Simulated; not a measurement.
Entries from a set of simulations; values are calculated unless marked as measured.

```xyz
17
Lattice="5.770 0.000 0.000 0.000 5.770 0.000 0.000 0.000 25.296" Properties=species:S:1:pos:R:3 subject="Simulated STM of Au(100)-p(2x2)-Br, bridge site" method="plane-wave DFT, PBE-D3(BJ), built-in PAW; Tersoff-Hamann images (and 1 further level or step)" program="unnamed code" settings_of_one_run="cutoff 420 eV, 10×10×1 k-mesh, Fermi-Dirac occupations, smearing width 0.05 eV, surface Au(100)-p(2x2)-Br, bridge site, biases (-0.05, -0.4, -1.2, 0.05, 0.4, 1.2) V, heights (2.5, 4) Å, PAW set soft 2" cost="4 runs, 8.6 min in all on 4 threads of Arm Neoverse V1, shared host (the runs of this entry)" notes="This run has no spin polarisation although its electron count is odd. The program’s warnings: xc potential rough in thin density. Windows of 0.1 eV or less hold few states of the mesh, so their images are sensitive to sampling. The in-plane cell was held at the value typed in, not relaxed. Spin-orbit coupling is left out, which matters for the bands of elements this heavy." work_function="5.49 eV" filled_states_sample_bias_minus_0p05_v_setpoint_the_mean_density_at_4_a="corrugation 2.0 Å, highest over Br" filled_states_sample_bias_minus_0p4_v_setpoint_the_mean_density_at_4_a="corrugation 1.8 Å, highest over Br" filled_states_sample_bias_minus_1p2_v_setpoint_the_mean_density_at_4_a="corrugation 1.9 Å, highest over Br" empty_states_sample_bias_plus_0p05_v_setpoint_the_mean_density_at_4_a="corrugation 2.3 Å, highest over Br" empty_states_sample_bias_plus_0p4_v_setpoint_the_mean_density_at_4_a="corrugation 1.5 Å, highest over Br" empty_states_sample_bias_plus_1p2_v_setpoint_the_mean_density_at_4_a="corrugation 1.4 Å, highest over Br"
Au    1.442    1.442    8.500
Au    1.442    4.327    8.500
Au    4.327    1.442    8.500
Au    4.327    4.327    8.500
Au    0.000    0.000   10.540
Au    0.000    2.885   10.540
Au    2.885    0.000   10.540
Au    2.885    2.885   10.540
Au    1.442    1.431   12.626
Au    1.442    4.339   12.626
Au    4.327    1.421   12.636
Au    4.327    4.349   12.636
Au   -0.062    0.000   14.756
Au   -0.004    2.885   14.662
Au    2.947    0.000   14.756
Au    2.889    2.885   14.662
Br    1.442    0.000   16.898
```

[Logs are printed without paths, hosts, clocks, repeated set-up lines and the standing remarks that a program may print on its own settings, such as how far it seeks lower states.]

[Hosts, paths, dates, database ids (printed as entryN), source tags and the programs' standing remarks are cut or masked in the printed files.]
